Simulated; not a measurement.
# VO2 (1T sheet): Hubbard U and Hund's J by constrained RPA, part 2 of 3

How strongly is the local Coulomb interaction screened in VO2 (1T sheet)?

Non-magnetic LDA, then constrained RPA, plane waves, PAW.

So far. Step 3 (Constrained RPA: V t2g, bands v1 to c2, 6×6×1 mesh …): On the V t2g shell, screening brings the on-site interaction from 16.2 eV down to U = 4.23 eV.

## (4) Constrained RPA: V d, bands v1 to c4, 6×6×1 mesh, medium accuracy

Level of this step: constrained RPA on LDA, plane waves, PAW.

The input, input.yaml:

```yaml
crystal:
  lattice:
    - [1.9691984, -1.9691984, 0.0]
    - [-1.9691984, 0.0, -1.9691984]
    - [16.48760825, 16.48760825, -16.48760825]
  atoms:
    - { symbol: V, position: [0.0, 0.0, 0.3217853089] }
    - { symbol: O, position: [0.3333333333, 0.6666666667, 0.357440272] }
    - { symbol: O, position: [0.6666666667, 0.3333333333, 0.2861303459] }
  periodic: [true, true, false]
kpoints:
  mp_grid: { grid: [9, 9, 1] }
hamiltonian:
  xc: lda
scf:
  occupations: { method: gaussian, width: 0.08 }
  n_extra_bands: 19
  max_iter: 150
  lower_state_search: "off"
output:
  crpa:
    kmesh: [6, 6, 1]
    target_bands: [v1, c4]
    projections: [{ species: V, l: d, shell: 3 }]
  local_orbitals:
    kmesh: [12, 12, 1]
    orbitals: [{ species: V, l: d, shell: 3 }]
    window: { bands: [v1, c4] }
    seedname: lo
```

The run is started by

```sh
$ dft run input.yaml --threads 8 --pin off --max-ram 14745MiB --backend cpu --events-out ev --progress --plain --runs-dir out
```

Numbers of over 12 decimals in the logs are rounded to 6 here.

The log of the run:

```text
[...]
Crystal: 3 atoms, lattice volume = 191.804 Å³
Basis set: ecut = 420 eV, 3779 PW (Γ)
Bands: 32, of which v1, the nominal top of the filled ones, is band 13 counted from 1 (12 counted from 0)
Symmetry: 12 space group operations
[...]
k-points: 12 of 81
[...]
SCF iter   1: F=—  HF=-3972.562055 eV  |F-HF|=—  |Δ(HF+E_count)|=         —  Δρ=1.13e-2  dr2=2.36e-1  ethr=1.77e-3  ⟨swp⟩=10.6  Hψ=2870  notcnv=0  defer=93
[...]
SCF iter   7: F=-3972.523135 eV  HF=-3972.523135 eV  |F-HF|=1.27e-7  |Δ(HF+E_count)|=   3.99e-6  Δρ=4.49e-6  dr2=1.90e-8  ethr=4.00e-10  ⟨swp⟩=22.3  Hψ=3875  notcnv=0
SCF 1 converged in 7 iterations: F = -3972.523135 eV  dr2 = 1.90e-8
[...]
cRPA screening: q 1/36
cRPA screening: q 2/36
cRPA screening: q 8/36 (q-point 3)
cRPA screening: q 14/36 (q-point 4)
cRPA screening: q 17/36 (q-point 8)
cRPA screening: q 23/36 (q-point 9)
cRPA screening: q 35/36 (q-point 15)
SCF converged after 7 iterations
Free energy (F): -3972.523135 eV
[...]
Internal energy: -3972.511701 eV  (E = F + TS)
E sigma→0 (E₀):  -3972.517418 eV
Entropy (-TS):   -0.011434 eV (-3.811 meV/atom)
Fermi energy:    -6.672451 eV
[...]
--- Band table (eV; the first three rows and the last of 12) ---
  k-point 0: bands = [... 9 lower, -9.9806, -9.1441, -9.1441, -7.0833, -7.0833, -5.3195, -2.7066, -2.7066, ... 15 higher]
  k-point 1: bands = [... 9 lower, -9.9726, -9.6203, -9.5262, -6.8829, -6.7005, -5.3266, -3.0514, -2.7563, ... 15 higher]
  k-point 2: bands = [... 9 lower, -11.4207, -10.0902, -9.2719, -6.7536, -6.1490, -5.3475, -3.4519, -2.8059, ... 15 higher]
  k-point 11: bands = [... 9 lower, -11.0086, -11.0086, -10.5722, -6.4846, -5.6472, -5.6472, -2.9079, -2.9079, ... 15 higher]
  the weakly bound empty levels are not read free of the cell's end (no_gap_told)
[...]
χ-basis size per q: N_G = 682..721
[...]
Site 0, 3D, 5 of 5 d orbitals (Wannier functions 1, 2, 3, 4, 5; wannier90's mr 1, 2, 3, 4, 5):
      screened: U = 4.4057 eV, U' = 3.5799 eV, J = 0.3919 eV
      screened d-shell averages: U_bar = F0 = 3.7450 eV, J_bar = 0.5571 eV
      screened, to within: U = 8.5e-3 eV, U' = 8.5e-3 eV, J = 5.9e-4 eV
      screened d-shell averages, to within: U_bar = 7.4e-3 eV, J_bar = 8.7e-4 eV
      bare: V = 16.4574 eV, V' = 15.2946 eV, J = 0.5280 eV
      bare d-shell averages: V_bar = F0 = 15.5272 eV, J_bar = 0.7605 eV
[...]
```

It took 32 s on 8 threads of Arm Neoverse V2, shared host; peak memory 2 GiB.

Numbers from this step:

```
U                                                 : 4.406 eV
U prime (inter-orbital)                           : 3.580 eV
J                                                 : 0.3919 eV
bare V                                            : 16.46 eV
bare J                                            : 0.5280 eV
stated bound on U                                 : 0.008458 eV
U over bare V                                     : 0.2677
electrons in the window                           : 1.0000
head of the constrained inverse dielectric matrix : 0.6796
least eigenvalue of the projection's overlap      : 0.5519
target functions                                  : 5
bands in the sums                                 : 34
r.m.s. miss of the model bands                    : 4.22e-4 eV
width of the target bands                         : 4.519 eV
weight of the projected orbitals in the window    : 0.7333
```

On the V d shell, screening brings the on-site interaction from 16.5 eV down to U = 4.41 eV.

Kanamori averages over each shell's functions. Crpa shells, by row:

```tsv
site	element	shell	orbitals	U (eV)	U' (eV)	J (eV)	bare V (eV)	bare V' (eV)	bare J (eV)	bound on U (eV)
1	V	3D	5	4.406	3.58	0.3919	16.46	15.29	0.528	0.008458
```

Density-density elements U_iijj, eV. U matrix, by row:

```tsv
orbital	V1 dz2	V1 dxz	V1 dyz	V1 dx2-y2	V1 dxy
V1 dz2	4.361	3.721	3.721	3.42	3.42
V1 dxz	3.721	4.436	3.552	3.52	3.552
V1 dyz	3.721	3.552	4.436	3.52	3.552
V1 dx2-y2	3.42	3.52	3.52	4.361	3.821
V1 dxy	3.42	3.552	3.552	3.821	4.436
```

Exchange elements U_ijji, eV. J matrix, by row:

```tsv
orbital	V1 dz2	V1 dxz	V1 dyz	V1 dx2-y2	V1 dxy
V1 dz2	-	0.318	0.318	0.471	0.447
V1 dxz	0.318	-	0.428	0.404	0.428
V1 dyz	0.318	0.428	-	0.404	0.428
V1 dx2-y2	0.471	0.404	0.404	-	0.274
V1 dxy	0.447	0.428	0.428	0.274	-
```

Projected local orbitals of the target window. The electronic bands at the labelled points (eV, zero at the Fermi level; # counts the bands kept):

```tsv
point	#1	#2	#3	#4	#5
Γ	-0.41	-0.41	1.35	3.97	3.97
halfway	-0.08	0.62	1.31	3.22	3.87
M	-0.34	0.77	1.23	4.01	4.11
halfway	0.05	0.86	1.10	3.81	3.96
K	0.19	1.03	1.03	3.76	3.76
halfway	0.30	0.53	1.27	3.47	3.55
Γ	-0.41	-0.41	1.35	3.97	3.97
```

The same for Kohn-Sham, solved directly:

```tsv
point	#1	#2	#3	#4	#5
Γ	-0.41	-0.41	1.35	3.97	3.97
M	-0.34	0.77	1.23	4.01	4.11
K	0.19	1.03	1.03	3.76	3.76
Γ	-0.41	-0.41	1.35	3.97	3.97
```

The first set of electronic bands as a text plot (rows in eV, shown from -0.4 to 3.5 only):

```
    3.5 |     **      **                       *******   **
    3.3 |       **  **                                ***
    3.1 |         **
    3.0 |
    2.8 |
    2.6 |
    2.5 |
    2.3 |
    2.1 |
    2.0 |
    1.8 |
    1.7 |
    1.5 |
    1.3 |*****************                          *************
    1.2 |                 **********              **
    1.0 |                           **************
    0.8 |             ***************          ***
    0.7 |         ****                            **
    0.5 |       **                                  **
    0.3 |                                    ************
    0.2 |     **                    *********         *****
    0.0 |                         **                       **
   -0.2 |   **************     ***                         **
   -0.3 |***              *****                              ****
         Γ                   M           K                      Γ
```

Onsite levels, by row:

```tsv
orbital	level less Fermi level (eV)
V1 dz2	3.638
V1 dxz	0.6913
V1 dyz	0.6913
V1 dx2-y2	3.638
V1 dxy	0.6913
```

Largest distinct elements between sites. Hoppings, by row:

```tsv
from	to	cell	distance (Å)	t (eV)
V1 dxy	V1 dz2	1 0 0	2.785	0.3166
V1 dxz	V1 dx2-y2	0 -1 0	2.785	0.2742
V1 dxz	V1 dxz	0 1 0	2.785	-0.2249
V1 dyz	V1 dz2	-1 -1 0	2.785	0.1583
V1 dxy	V1 dyz	0 1 0	2.785	-0.139
V1 dx2-y2	V1 dx2-y2	-2 0 0	5.57	0.1044
V1 dxy	V1 dxy	0 1 0	2.785	0.072
V1 dz2	V1 dz2	0 -2 0	5.57	0.0665
V1 dz2	V1 dz2	1 0 0	2.785	-0.0612
V1 dz2	V1 dxy	1 2 0	4.824	0.0509
V1 dx2-y2	V1 dx2-y2	0 -1 0	2.785	-0.0501
V1 dz2	V1 dz2	-2 0 0	5.57	-0.0474
```

## (5) Constrained RPA: V t2g + anion p, bands v7 to c2, 6×6×1 mesh, medium accuracy

input.yaml, the sections that differ from step 4:

```yaml
output:
  crpa:
    kmesh: [6, 6, 1]
    target_bands: [v7, c2]
    projections:
      - { species: V, l: d, shell: 3, orbitals: [dxz, dyz, dxy] }
      - { species: O, l: p, shell: 2 }
  local_orbitals:
    kmesh: [12, 12, 1]
    orbitals:
      - { species: V, l: d, shell: 3, orbitals: [dxz, dyz, dxy] }
      - { species: O, l: p, shell: 2 }
    window: { bands: [v7, c2] }
    seedname: lo
# crystal, kpoints, hamiltonian, scf: as in step 4
```

The log of the run:

```text
[...]
Crystal: 3 atoms, lattice volume = 191.804 Å³
Basis set: ecut = 420 eV, 3779 PW (Γ)
Bands: 32, of which v1, the nominal top of the filled ones, is band 13 counted from 1 (12 counted from 0)
Symmetry: 12 space group operations
[...]
k-points: 12 of 81
[...]
SCF iter   1: F=—  HF=-3972.562055 eV  |F-HF|=—  |Δ(HF+E_count)|=         —  Δρ=1.13e-2  dr2=2.36e-1  ethr=1.77e-3  ⟨swp⟩=10.6  Hψ=2870  notcnv=0  defer=93
[...]
SCF iter   7: F=-3972.523135 eV  HF=-3972.523135 eV  |F-HF|=1.27e-7  |Δ(HF+E_count)|=   3.99e-6  Δρ=4.49e-6  dr2=1.90e-8  ethr=4.00e-10  ⟨swp⟩=22.3  Hψ=3875  notcnv=0
SCF 1 converged in 7 iterations: F = -3972.523135 eV  dr2 = 1.90e-8
[...]
cRPA screening: q 1/36
cRPA screening: q 2/36
cRPA screening: q 6/36 (q-point 3)
cRPA screening: q 10/36 (q-point 4)
cRPA screening: q 12/36 (q-point 8)
cRPA screening: q 14/36 (q-point 9)
cRPA screening: q 18/36 (q-point 10)
cRPA screening: q 22/36 (q-point 11)
cRPA screening: q 26/36 (q-point 12)
cRPA screening: q 28/36 (q-point 15)
cRPA screening: q 30/36 (q-point 16)
cRPA screening: q 34/36 (q-point 17)
cRPA screening: q 36/36 (q-point 22)
SCF converged after 7 iterations
Free energy (F): -3972.523135 eV
[...]
Internal energy: -3972.511701 eV  (E = F + TS)
E sigma→0 (E₀):  -3972.517418 eV
Entropy (-TS):   -0.011434 eV (-3.811 meV/atom)
Fermi energy:    -6.672451 eV
[...]
--- Band table (eV; the first three rows and the last of 12) ---
  k-point 0: bands = [... 9 lower, -9.9806, -9.1441, -9.1441, -7.0833, -7.0833, -5.3195, -2.7066, -2.7066, ... 15 higher]
  k-point 1: bands = [... 9 lower, -9.9726, -9.6203, -9.5262, -6.8829, -6.7005, -5.3266, -3.0514, -2.7563, ... 15 higher]
  k-point 2: bands = [... 9 lower, -11.4207, -10.0902, -9.2719, -6.7536, -6.1490, -5.3475, -3.4519, -2.8059, ... 15 higher]
  k-point 11: bands = [... 9 lower, -11.0086, -11.0086, -10.5722, -6.4846, -5.6472, -5.6472, -2.9079, -2.9079, ... 15 higher]
  the weakly bound empty levels are not read free of the cell's end (no_gap_told)
[...]
χ-basis size per q: N_G = 682..721
[...]
Each shell's averages of U are screened by what lies outside the whole window alone: parameters of one model of all the shells.
    Site 0, 3D, 3 of 5 d orbitals (Wannier functions 1, 2, 3; wannier90's mr 2, 3, 5):
      screened: U = 7.5356 eV, U' = 6.3410 eV, J = 0.5970 eV
      screened, to within: U = 2.0e-2 eV, U' = 2.0e-2 eV, J = 9.6e-4 eV
      bare: V = 19.6688 eV, V' = 18.1753 eV, J = 0.7490 eV
    Site 1, 2P, 3 of 3 p orbitals (Wannier functions 4, 5, 6; wannier90's mr 1, 2, 3):
      screened: U = 7.6751 eV, U' = 6.2401 eV, J = 0.6723 eV
      screened, to within: U = 2.6e-2 eV, U' = 2.6e-2 eV, J = 1.2e-3 eV
      bare: V = 18.5748 eV, V' = 16.6343 eV, J = 0.8989 eV
    Site 2, 2P, 3 of 3 p orbitals (Wannier functions 7, 8, 9; wannier90's mr 1, 2, 3):
      screened: U = 7.6751 eV, U' = 6.2401 eV, J = 0.6723 eV
      screened, to within: U = 2.6e-2 eV, U' = 2.6e-2 eV, J = 1.2e-3 eV
      bare: V = 18.5748 eV, V' = 16.6343 eV, J = 0.8989 eV
[...]
```

Elapsed: 69 s, on 8 threads; peak memory 2.1 GiB.

Numbers from this step:

- U: 7.536 eV
- U prime (inter-orbital): 6.341 eV
- J: 0.5970 eV
- bare V: 19.67 eV
- bare J: 0.7490 eV
- stated bound on U: 0.01980 eV
- U over bare V: 0.3831
- electrons in the window: 13.00
- head of the constrained inverse dielectric matrix: 0.7905
- least eigenvalue of the projection's overlap: 0.5472
- target functions: 9
- bands in the sums: 30
- r.m.s. miss of the model bands: 5.76e-5 eV
- width of the target bands: 9.023 eV
- weight of the projected orbitals in the window: 0.9695

On the V t2g shell, screening brings the on-site interaction from 19.7 eV down to U = 7.54 eV.

Kanamori averages over each shell's functions. Crpa shells, by row:

```tsv
site	element	shell	orbitals	U (eV)	U' (eV)	J (eV)	bare V (eV)	bare V' (eV)	bare J (eV)	bound on U (eV)
1	V	3D	3	7.536	6.341	0.597	19.67	18.18	0.749	0.0198
2	O	2P	3	7.675	6.24	0.6723	18.57	16.63	0.8989	0.02593
3	O	2P	3	7.675	6.24	0.6723	18.57	16.63	0.8989	0.02593
```

Density-density elements U_iijj, eV. U matrix, by row:

```tsv
orbital	V1 dxz	V1 dyz	V1 dxy	O2 pz	O2 px	O2 py	O3 pz	O3 px	O3 py
V1 dxz	7.536	6.341	6.341	4.11	3.5	3.453	3.291	3.291	3.817
V1 dyz	6.341	7.536	6.341	4.11	3.453	3.5	3.5	3.453	4.11
V1 dxy	6.341	6.341	7.536	3.817	3.291	3.291	3.453	3.5	4.11
O2 pz	4.11	4.11	3.817	7.675	6.24	6.24	3.052	2.909	3.139
O2 px	3.5	3.453	3.291	6.24	7.675	6.24	2.909	2.769	2.909
O2 py	3.453	3.5	3.291	6.24	6.24	7.675	3.139	2.909	3.052
O3 pz	3.291	3.5	3.453	3.052	2.909	3.139	7.675	6.24	6.24
O3 px	3.291	3.453	3.5	2.909	2.769	2.909	6.24	7.675	6.24
O3 py	3.817	4.11	4.11	3.139	2.909	3.052	6.24	6.24	7.675
```

Exchange elements U_ijji, eV. J matrix, by row:

```tsv
orbital	V1 dxz	V1 dyz	V1 dxy	O2 pz	O2 px	O2 py	O3 pz	O3 px	O3 py
V1 dxz	-	0.597	0.597	0.111	0.042	0.009	0.006	0.006	0.085
V1 dyz	0.597	-	0.597	0.111	0.009	0.042	0.042	0.009	0.111
V1 dxy	0.597	0.597	-	0.085	0.006	0.006	0.009	0.042	0.111
O2 pz	0.111	0.111	0.085	-	0.672	0.672	0.006	0.002	0.019
O2 px	0.042	0.009	0.006	0.672	-	0.672	0.002	0.001	0.002
O2 py	0.009	0.042	0.006	0.672	0.672	-	0.019	0.002	0.006
O3 pz	0.006	0.042	0.009	0.006	0.002	0.019	-	0.672	0.672
O3 px	0.006	0.009	0.042	0.002	0.001	0.002	0.672	-	0.672
O3 py	0.085	0.111	0.111	0.019	0.002	0.006	0.672	0.672	-
```

Projected local orbitals of the target window. The electronic bands at the labelled points (eV, zero at the Fermi level; # counts the bands kept):

```tsv
point	#4	#5	#6	#7	#8	#9
Γ	-3.31	-2.47	-2.47	-0.41	-0.41	1.35
halfway	-5.06	-3.51	-2.61	-0.08	0.62	1.31
M	-4.86	-3.53	-3.38	-0.34	0.77	1.23
halfway	-4.79	-4.32	-3.50	0.05	0.86	1.10
K	-4.34	-4.34	-3.90	0.19	1.03	1.03
halfway	-4.76	-4.24	-2.63	0.30	0.53	1.27
Γ	-3.31	-2.47	-2.47	-0.41	-0.41	1.35
```

The same for Kohn-Sham, solved directly:

```tsv
point	#4	#5	#6	#7	#8	#9
Γ	-3.31	-2.47	-2.47	-0.41	-0.41	1.35
M	-4.86	-3.53	-3.38	-0.34	0.77	1.23
K	-4.34	-4.34	-3.90	0.19	1.03	1.03
Γ	-3.31	-2.47	-2.47	-0.41	-0.41	1.35
```

The first set of electronic bands as a text plot (rows in eV):

```
    1.2 |************************************  ******************
    0.8 |         ********************       *******
    0.4 |       **                           ************
    0.0 |   **********            ***********            ****
   -0.3 |*****        ************                           ****
   -0.7 |
   -1.1 |
   -1.5 |
   -1.8 |
   -2.2 |
   -2.6 |***  ********                              *******  ****
   -3.0 |   ****      **                       *****       **
   -3.3 |*****  ****    ************         **          ********
   -3.7 |     **    ********  ****  *********         ***
   -4.1 |                         *                 **   **
   -4.5 |       **                 *****************  ***
   -4.9 |             ***************        *********
   -5.2 |         ****        ****   ***     *******
   -5.6 |         *************         *****       **
   -6.0 |   ********  ****     ****                 *********
   -6.4 |*******                   ******         **     ********
   -6.7 |*************               ****************************
   -7.1 |             **           **
   -7.5 |               ***********
         Γ                   M           K                      Γ
```

[end of part 2 of 3]

[Paths, hosts, dates, memory and timing lines, banners, echoed tables and standing remarks are left out of the program output.]

[Logs are printed without paths, hosts, clocks, repeated set-up lines and the standing remarks that a program may print on its own settings, such as how far it seeks lower states.]

[Runs of the session that timed out or met a known fault of the program may be left out.]

[Hosts, paths, dates, database ids (printed as entryN), source tags and the programs' standing remarks are cut or masked in the printed files.]
